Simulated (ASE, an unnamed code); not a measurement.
## Localised basis functions on H11C3IN2 (P2_1/c) (68 atoms)

Aim: test how closely localised support functions follow the reference on H11C3IN2 (P2_1/c) (68 atoms), and at what cost. A setting counts as converged where the r.m.s. difference of forces stays under 1 % of the r.m.s. force.

Calculated with the unnamed code; Kohn-Sham DFT, PBE+D3(BJ), PAW (set soft_2, large core), plane waves.

## Step 1: The structure

The cell holds 68 atoms: 44 H, 12 C, 4 I and 8 N. Cell: a = 5.015 Å, b = 10.147 Å, c = 14.500 Å, α = 90.0°, β = 103.6°, γ = 90.0°. It derives from H11C3IN2 (P2_1/c), repeated 1×1×1. H11C3IN2, space group P2_1/c, structure from the Crystallography Open Database, 1 x 1 x 1 conventional cells; positions as listed; bonds to H set to neutron lengths (C-H 1.089, N-H 1.015, O-H 0.983, B-H 1.19 Å) where the listed ones are shorter.

As a file:

```xyz
68
Lattice="5.0152 0.0000 0.0000 0.0000 10.1470 0.0000 -3.4091 0.0000 14.0939" Properties=species:S:1:pos:R:3 pbc="T T T"
H    -0.8562    9.4672    4.1412
H     4.1668    4.3937    2.9057
H     2.4622    0.6798    9.9527
H    -2.5607    5.7533   11.1882
H     3.1602   10.1353    5.2993
H     0.1504    5.0618    1.7476
H    -1.5542    0.0117    8.7946
H     1.4557    5.0852   12.3463
H    -0.4494    9.3299    5.7448
H     3.7600    4.2564    1.3021
H     2.0555    0.8171    8.3491
H    -2.1540    5.8906   12.7918
H     3.2009    3.6319    4.9115
H     0.1097    8.7054    2.1355
H    -1.5949    6.5151    9.1825
H     1.4964    1.4416   11.9584
H    -0.3989    4.4318    5.2155
H     3.7096    9.5053    1.8315
H     2.0050    5.7152    8.8785
H    -2.1035    0.6417   12.2624
H     2.6814    5.5390    6.1245
H     0.6293    0.4655    0.9224
H    -1.0753    4.6080    7.9694
H     0.9768    9.6815   13.1715
H     2.0712    5.6970    4.4772
H     1.2394    0.6235    2.5697
H    -0.4652    4.4500    9.6167
H     0.3667    9.5235   11.5242
H    -0.8386    6.9420    3.8715
H     4.1492    1.8685    3.1755
H     2.4446    3.2050   10.2225
H    -2.5431    8.2785   10.9184
H    -0.3515    6.8714    5.5644
H     3.6622    1.7979    1.4825
H     1.9576    3.2756    8.5295
H    -2.0561    8.3491   12.6114
H     2.1450    8.1969    4.4781
H     1.1656    3.1234    2.5689
H    -0.5390    1.9501    9.6159
H     0.4405    7.0236   11.5250
H     2.5497    8.0673    6.1884
H     0.7609    2.9938    0.8586
H    -0.9437    2.0797    7.9056
H     0.8452    7.1532   13.2353
C     2.9757    5.6326    5.0803
C     0.3349    0.5591    1.9667
C    -1.3696    4.5144    9.0136
C     1.2711    9.5879   12.1273
C     3.8056    6.8980    4.8944
C    -0.4949    1.8245    2.1526
C    -2.1995    3.2490    9.1995
C     2.1010    8.3225   11.9414
C     2.9702    8.1399    5.1864
C     0.3404    3.0664    1.8605
C    -1.3642    2.0071    8.9075
C     1.2657    7.0806   12.2334
I     0.2713    8.3618    8.3705
I    -0.3698    3.2883   12.7704
I     1.3348    1.7852    5.7234
I     1.9759    6.8587    1.3236
N    -1.2190    9.3739    5.0845
N     4.5297    4.3004    1.9624
N     2.8251    0.7731    9.0094
N    -2.9236    5.8466   12.1315
N     3.7553    4.4495    4.6781
N    -0.4447    9.5230    2.3689
N    -2.1493    5.6975    9.4159
N     2.0508    0.6240   11.7250
```

What the set-up can't give: The cell is under 6 Å thick along one periodic direction, so every atom has periodic images of itself close by, which move with it and show among its neighbours and in g(r). No spin–orbit coupling is included, so levels derived from the heavy atoms are approximate.

## Step 2: Plane-wave single point

The first run uses the default basis; a harder plane-wave run follows as the reference for the support functions.

File input.yaml:

```yaml
crystal:
  lattice:
    - [5.0152, 0.0, 0.0]
    - [0.0, 10.147, 0.0]
    - [-3.40914, 0.0, 14.09395]
  atoms:
    - { symbol: H, position: [0.02902, 0.933, 0.29383] }
    - { symbol: H, position: [0.97098, 0.433, 0.20617] }
    - { symbol: H, position: [0.97098, 0.067, 0.70617] }
    - { symbol: H, position: [0.02902, 0.567, 0.79383] }
    [... 58 atom lines left out ...]
    - { symbol: "N", position: [0.99784, 0.07619, 0.63924] }
    - { symbol: "N", position: [0.00216, 0.57619, 0.86076] }
    - { symbol: "N", position: [0.97442, 0.4385, 0.33192] }
    - { symbol: "N", position: [0.02558, 0.9385, 0.16808] }
    - { symbol: "N", position: [0.02558, 0.5615, 0.66808] }
    - { symbol: "N", position: [0.97442, 0.0615, 0.83192] }
kpoints:
  mp_grid: { grid: [2, 1, 1] }
hamiltonian:
  xc: pbe
  dispersion: d3bj
  pseudopotentials: { kind: paw, core: large }
scf:
  occupations: { method: fermi_dirac, width: 0.025 }
output:
  forces: true
  stress: true
  populations: intrinsic
  dos:
    method: { smearing: { sigma: 0.15 } }
    de: 0.1
    projected: { site_lists: { C: [C], H: [H], I: [I], "N": ["N"] } }
  eigenvalues: true
  write_density: true
  write_potential: true
  volumetric_format: npy
```

Started as:

```
> dft run input.yaml --threads 4 --pin off --max-ram 8192MiB --backend cpu --events-out ev --progress --plain --runs-dir out
```

Numbers of over 12 decimals in the logs are rounded to 6 here.

Log:

```text
Engine: dft, aarch64-unknown-linux-gnu
Pseudopotentials: kind: paw
Pseudopotential: H, paw, valence charge 1, recommended cutoff 420 eV (normal), H.paw
Pseudopotential: C, paw, valence charge 4, recommended cutoff 420 eV (normal), C.paw
Pseudopotential: I, paw, valence charge 7, recommended cutoff 420 eV (normal), I.paw#standard-large-core
Pseudopotential: N, paw, valence charge 5, recommended cutoff 420 eV (normal), N.paw
[... 5 lines on functional and potentials left out ...]
Crystal: 68 atoms, lattice volume = 717.230 Å³
Basis set: ecut = 420 eV, 14021 PW (Γ), exchange–correlation on 72×144×200 points (8 copies of the dense FFT grid, shifted against one another)
Bands: 148, of which v1, the nominal top of the filled ones, is band 80 counted from 1 (79 counted from 0)
Symmetry: 4 space group operations
Space group: P21/c (ITA 14), of the structure as read, at distance tolerance 9.0e-5 Å
k-points: 2
[... 9 lines on functional and potentials left out ...]
Initial density: superposition of atomic densities (chi_scale 0.1, normalization cell), built separately for each of the 8 bonded fragments (scf.initial_density.interfragment_charge_transfer: auto; true builds it for the cell as a whole; a typed value also counts as a typed key of the start: scf.initial_density.chi_scale says what that changes, if anything)
Initial wavefunctions: pseudopotential atomic-orbital guess
Functional: x = pbe(κ = 0.804, μ = 0.219515), c = pbe(β = 0.066725)
SCF iter   1: F=—  HF=-27498.006488 eV  |F-HF|=—  |Δ(HF+E_count)|=         —  Δρ=1.03e-1  dr2=7.52e1  ethr=3.10e-3  ⟨swp⟩=7.0  Hψ=1542  notcnv=0  defer=9
preconditioner: auto → Resta (q_TF=auto, 2.125 Å⁻¹)  ε∞=2.2  [insulator: Δε(μ)=3.854 eV  Ē_g=14.807 eV  σ=0.025 eV  W_gap=1.00  n_scr=114 (ndim 8)  ℏωp=16.2 eV  f_vac=0.010  D(μ)=0.00/eV (n_scr^D=0)  ε∞_Penn≈2.2]
SCF iter   2: F=—  HF=-27476.336930 eV  |F-HF|=—  |Δ(HF+E_count)|=    2.17e1  Δρ=4.57e-2  dr2=1.05e1  ethr=3.10e-3  ⟨swp⟩=5.0  Hψ=608  notcnv=0  defer=119
SCF iter   3: F=—  HF=-27473.425638 eV  |F-HF|=—  |Δ(HF+E_count)|=    2.91e0  Δρ=1.19e-2  dr2=8.20e-1  ethr=3.10e-3  ⟨swp⟩=2.0  Hψ=434  notcnv=0  defer=119
SCF iter   4: F=—  HF=-27473.398648 eV  |F-HF|=—  |Δ(HF+E_count)|=   2.70e-2  Δρ=4.29e-3  dr2=1.11e-1  ethr=5.12e-4  ⟨swp⟩=2.0  Hψ=346  notcnv=0  defer=119
SCF iter   5: F=—  HF=-27473.395417 eV  |F-HF|=—  |Δ(HF+E_count)|=   3.23e-3  Δρ=1.24e-3  dr2=8.83e-3  ethr=6.95e-5  ⟨swp⟩=2.0  Hψ=511  notcnv=0  defer=119
SCF iter   6: F=—  HF=-27473.407724 eV  |F-HF|=—  |Δ(HF+E_count)|=   1.23e-2  Δρ=3.06e-4  dr2=7.27e-4  ethr=5.52e-6  ⟨swp⟩=2.0  Hψ=321  notcnv=0  defer=119
SCF iter   7: F=—  HF=-27473.408192 eV  |F-HF|=—  |Δ(HF+E_count)|=   4.68e-4  Δρ=1.14e-4  dr2=8.23e-5  ethr=4.55e-7  ⟨swp⟩=2.0  Hψ=351  notcnv=0  defer=119
SCF iter   8: F=—  HF=-27473.408688 eV  |F-HF|=—  |Δ(HF+E_count)|=   4.96e-4  Δρ=2.78e-5  dr2=5.73e-6  ethr=5.15e-8  ⟨swp⟩=2.0  Hψ=329  notcnv=0  defer=119
SCF iter   9: F=—  HF=-27473.408701 eV  |F-HF|=—  |Δ(HF+E_count)|=   1.32e-5  Δρ=8.07e-6  dr2=6.12e-7  ethr=3.58e-9  ⟨swp⟩=2.0  Hψ=337  notcnv=0  defer=119
SCF iter  10: F=-27473.408703 eV  HF=-27473.408702 eV  |F-HF|=8.02e-8  |Δ(HF+E_count)|=   1.21e-6  Δρ=2.65e-6  dr2=6.06e-8  ethr=6.25e-11  ⟨swp⟩=26.0  Hψ=3372  notcnv=0
SCF 1 converged in 10 iterations: F = -27473.408703 eV  dr2 = 6.06e-8
  greatest PAW one-centre occupation: 0.826 electrons in one spin orbital (limit 2), on the I atom at site 59 (counted from 0), in its partial waves of l = 0
SCF converged after 10 iterations
Free energy (F): -27473.408703 eV
Harris-Foulkes:  -27473.408702 eV  (|F-HF|=8.02e-8)
Internal energy: -27473.408703 eV  (E = F + TS)
E sigma→0 (E₀):  -27473.408703 eV
Fermi energy:    2.740574 eV
--- Per-component energies (eV) ---
  E_band       = -1060.722440
  E_kinetic    = 3147.545162
  E_local      = -8604.620107  (includes V_loc(G=0)·N_el)
  E_nonlocal   = 1102.537324
  E_hartree    = 2909.780434
  E_xc         = -3176.981288
  E_vxc        = -2267.246580  (∫ρ·V_xc dr)
  E_paw        = -20281.678594  (= ΣΔE_a)
  E_vpaw       = -258.440789  (= ΣTr[D̂ρ^β])
  E_aug_tail   = -0.058874  (compensation charges beyond the density's cutoff)
  E_ewald      = -2565.630848
  E_disp       = -4.301913  (pairwise vdW)
  E_smearing   = -0.000000  (= −TS)
  E_closure    = -0.000000  (closes the sum)
  Σ components = -27473.408703   (vs F -27473.408703, Δ=0.00e0)
--- Forces (eV/Å), atoms counted from 1 ---
  atom   1  H      0.59025809     0.31839101    -1.89805566
  atom   2  H     -0.59025809     0.31839101     1.89805566
  atom   3  H     -0.59025809    -0.31839101     1.89805566
  atom   4  H      0.59025809    -0.31839101    -1.89805566
  atom   5  H     -0.26412547     1.27213304     0.27895020
  atom   6  H      0.26412547     1.27213304    -0.27895020
  atom   7  H      0.26412547    -1.27213304    -0.27895020
  atom   8  H     -0.26412547    -1.27213304     0.27895020
  atom   9  H      0.46471866     0.22041553     0.71803226
  atom  10  H     -0.46471866     0.22041553    -0.71803226
  atom  11  H     -0.46471866    -0.22041553    -0.71803226
  atom  12  H      0.46471866    -0.22041553     0.71803226
  atom  13  H     -0.02551885    -0.63222125     0.24566091
  atom  14  H      0.02551885    -0.63222125    -0.24566091
[...]
atom  67  N      0.25468707    -0.73302289     0.61040029
  atom  68  N     -0.25468707    -0.73302289    -0.61040029
  max |Σ_I F_I| component: 2.22e-16 eV/Å
--- Stress (GPa, compression-positive) ---
        1.029763       0.000000      -0.151842
        0.000000       1.436886      -0.000000
       -0.151842      -0.000000       3.209781
  P = ⅓ Tr σ = 1.8921 GPa (18.921 kbar)
--- Band table (eV) ---
  k-point 0: bands = ["-18.8568", "-18.8456", "-18.8438", "-18.8329", [... 132 levels ...], "10.7668", "11.0393", "11.1831", "11.2374", "11.2869", "11.3367", "11.3884", "11.4470", "11.4602", "11.5447", "11.5942", "11.7339"]
  k-point 1: bands = ["-18.8467", "-18.8369", "-18.8346", "-18.8251", [... 132 levels ...], "10.9597", "11.0424", "11.1260", "11.2596", "11.2768", "11.3108", "11.3370", "11.6143", "11.6556", "11.7180", "11.7875", "11.8998"]
--- intrinsic populations: 68 sites ---
  site symbol       q [e]
     0      H      0.6860
     1      H      0.6860
     2      H      0.6860
[...]
67      N      5.6169
  spilling = -0.000000 (of n_electrons = 160.000000)
```

It took 13 s on 4 threads of Arm Neoverse V1, shared host; peak memory 1.3 GiB; 46 s of CPU time.

The program notes that potentials were chosen by core size.

The run gave:

```
free energy                                      : -27473.4087 eV
free energy per atom                             : -404.0207 eV/atom
SCF cycles                                       : 10
pressure                                         : 1.892 GPa
r.m.s. force component                           : 0.5432 eV/Å
longest force                                    : 2.025 eV/Å
Fermi energy                                     : 2.741 eV
gap (highest filled to lowest empty level) : 4.471 eV
```

The r.m.s. force component of 0.54 eV/Å sets the scale for the differences below.

## Step 3: Plane waves at 750 eV (750 eV)

The grid of the support functions holds more waves than the default cutoff, so they are judged against a harder plane-wave run.

input.yaml, the sections that differ from step 2:

```yaml
output:
  forces: true
  eigenvalues: true
basis:
  ecutwfc: "750 eV"
# crystal, kpoints, hamiltonian, scf: as in step 2
```

Log:

```text
[...]
Crystal: 68 atoms, lattice volume = 717.230 Å³
Basis set: ecut = 750 eV, 33463 PW (Γ), exchange–correlation on 90×192×270 points (8 copies of the dense FFT grid, shifted against one another)
Bands: 148, of which v1, the nominal top of the filled ones, is band 80 counted from 1 (79 counted from 0)
Symmetry: 4 space group operations
[...]
k-points: 2
[...]
SCF iter   1: F=—  HF=-27498.284820 eV  |F-HF|=—  |Δ(HF+E_count)|=         —  Δρ=1.03e-1  dr2=7.53e1  ethr=3.10e-3  ⟨swp⟩=6.5  Hψ=1475  notcnv=0  defer=35
[...]
SCF iter   3: F=—  HF=-27473.666548 eV  |F-HF|=—  |Δ(HF+E_count)|=    2.91e0  Δρ=1.15e-2  dr2=7.38e-1  ethr=3.10e-3  ⟨swp⟩=3.5  Hψ=387  notcnv=0  defer=9
automatic band count: iteration 3 solves 93 bands in place of 148: the levels show a gap, and the empty bands left out lie too high to hold charge; the band table lists the bands solved (type scf.n_extra_bands for more)
SCF iter   4: F=—  HF=-27473.625044 eV  |F-HF|=—  |Δ(HF+E_count)|=   4.15e-2  Δρ=3.82e-3  dr2=9.21e-2  ethr=4.61e-4  ⟨swp⟩=3.0  Hψ=362  notcnv=0  defer=9
SCF iter   5: F=—  HF=-27473.627936 eV  |F-HF|=—  |Δ(HF+E_count)|=   2.89e-3  Δρ=1.10e-3  dr2=7.79e-3  ethr=5.76e-5  ⟨swp⟩=3.5  Hψ=401  notcnv=0  defer=9
[...]
SCF iter   9: F=—  HF=-27473.639234 eV  |F-HF|=—  |Δ(HF+E_count)|=   9.91e-6  Δρ=8.12e-6  dr2=5.31e-7  ethr=2.65e-9  ⟨swp⟩=2.0  Hψ=337  notcnv=0  defer=9
SCF iter  10: F=-27473.639235 eV  HF=-27473.639235 eV  |F-HF|=7.67e-8  |Δ(HF+E_count)|=   6.41e-7  Δρ=2.27e-6  dr2=4.09e-8  ethr=6.25e-11  ⟨swp⟩=17.5  Hψ=1056  notcnv=0
SCF 1 converged in 10 iterations: F = -27473.639235 eV  dr2 = 4.09e-8
[...]
SCF converged after 10 iterations
Free energy (F): -27473.639235 eV
[...]
Internal energy: -27473.639235 eV  (E = F + TS)
E sigma→0 (E₀):  -27473.639235 eV
Fermi energy:    2.739877 eV
[...]
Σ components = -27473.639235   (vs F -27473.639235, Δ=0.00e0)
--- Forces (eV/Å), atoms counted from 1 ---
  atom   1  H      0.58564433     0.31777425    -1.88590085
  atom   2  H     -0.58564433     0.31777425     1.88590085
  atom   3  H     -0.58564433    -0.31777425     1.88590085
  atom   4  H      0.58564433    -0.31777425    -1.88590085
[...]
atom  68  N     -0.24995069    -0.72213774    -0.60310337
  max |Σ_I F_I| component: 7.77e-16 eV/Å
--- Band table (eV) ---
[...]
```

It took 17 s on 4 threads; peak memory 2.8 GiB; 60 s of CPU time.

Forces differ from the reference by 6.7 meV/Å r.m.s., 1.2 % of their size, over a tolerance of 1 %; the energy by -3.4 meV/atom. This is the tighter run, so the reference isn't converged in this setting (nor is this run shown to be).

## Step 4: Support functions medium

With localised support functions most steps grow linearly with size, though the diagonalisation grows faster unless the density matrix is cut; this run measures error and cost at this size. The level medium gives here a grid of 24×48×72 points and a radius of 3.41 Å. Besides, the program derives a nominal cutoff of 420 eV for this run, against the reference's 750.

This step: Kohn-Sham DFT, PBE+D3(BJ), PAW (set soft_2, large core), localised support functions (medium) (unnamed code).

input.yaml, as its differences from that of step 3:

```diff
@@ -15,2 +15,4 @@
   occupations: { method: fermi_dirac, width: 0.025 }
+  eigensolver: { kind: { support_functions: { accuracy: medium } } }
+  max_iter: 150
 output:
@@ -18,3 +20 @@
   eigenvalues: true
-basis:
-  ecutwfc: "750 eV"
```

Log:

```text
Warning: scf.eigensolver.kind.support_functions: disabling space-group detection — the functions' gradient is summed over unrotated k-points, so no spatial operation reduces the k-mesh or symmetrises the density; time reversal is kept, so that k and −k are solved as one point where they differ and the mesh holds both, and exact exchange and, on two spinor components, a DFT+U term hold to it where the run has them: [...]
settings of this run that can trade accuracy for cost: scf.eigensolver.kind.support_functions [...]
[...]
Crystal: 68 atoms, lattice volume = 717.230 Å³
Basis set: ecut = 420 eV, 14021 PW (Γ), exchange–correlation on 72×144×200 points (8 copies of the dense FFT grid, shifted against one another)
Bands: 96, of which v1, the nominal top of the filled ones, is band 80 counted from 1 (79 counted from 0)
Symmetry: 1 space group operations
k-points: 2
[...]
Eigensolver: Support functions (medium, 24×48×72 points, laid for a spacing of at most 0.212739 Å, radius 3.410175 Å, 4 species' potentials softened for the grid, 3 wholly corrected for its errors in the mean over positions, 4 with the egg-box correction, energy correction by exact trace)
[...]
SCF iter   1: F=—  HF=-27471.995942 eV  |F-HF|=—  |Δ(HF+E_count)|=         —  Δρ=9.16e-2  dr2=6.47e1  ethr=1.00e-1
[...]
SCF iter  12: F=—  HF=-27473.649516 eV  |F-HF|=—  |Δ(HF+E_count)|=   1.19e-3  Δρ=2.41e-6  dr2=7.05e-8  ethr=2.19e-10  κ⁻¹=1.0e-7(r=7)
SCF iter  13: F=-27473.651364 eV  HF=-27473.651364 eV  |F-HF|=1.43e-7  |Δ(HF+E_count)|=   1.85e-3  Δρ=6.74e-6  dr2=2.96e-7  ethr=4.40e-11
SCF 1 converged in 13 iterations: F = -27473.663043 eV  dr2 = 2.96e-7
[...]
SCF converged after 13 iterations
Stability not checked: this state was not tested for a lower state beside it, because the mixer in use, unlike msr1, does not test its closes by its own steps (another_mixer; see scf.mixing.algorithm and scf.lower_state_search)
Free energy (F): -27473.663043 eV
[...]
Internal energy: -27473.663043 eV  (E = F + TS)
E sigma→0 (E₀):  -27473.663043 eV
Fermi energy:    2.739886 eV
[...]
Σ components = -27473.663043   (vs F -27473.663043, Δ=0.00e0)
--- Forces (eV/Å), atoms counted from 1 ---
  atom   1  H      0.58487317     0.31701170    -1.88409413
  atom   2  H     -0.58498031     0.31688751     1.88405320
  atom   3  H     -0.58473268    -0.31695559     1.88415471
  atom   4  H      0.58490834    -0.31700831    -1.88403638
[...]
atom  68  N     -0.24991625    -0.72220575    -0.60088725
  max |Σ_I F_I| component: 1.91e-3 eV/Å
--- Band table (eV) ---
[...]
```

The job ended after 54 s (4 threads; peak memory 1.3 GiB; 3.4 min of CPU time).

The program notes that the band table was not solved further than the SCF left it and it switched symmetry off.

Keys that differ from the reference: basis.ecutwfc removed, support_functions.accuracy = "medium" and scf.max_iter = 150.

Forces differ from the reference by 0.92 meV/Å r.m.s., 0.17 % of their size, well within a tolerance of 1 %; the energy by -0.35 meV/atom. It took 3.2 times the reference's time (shared host, so rough).

[end of part 1 of 3]

[Logs are printed without paths, hosts, clocks, repeated set-up lines and the standing remarks that a program may print on its own settings, such as how far it seeks lower states.]

[Hosts, paths, dates, database ids (printed as entryN), source tags and the programs' standing remarks are cut or masked in the printed files.]
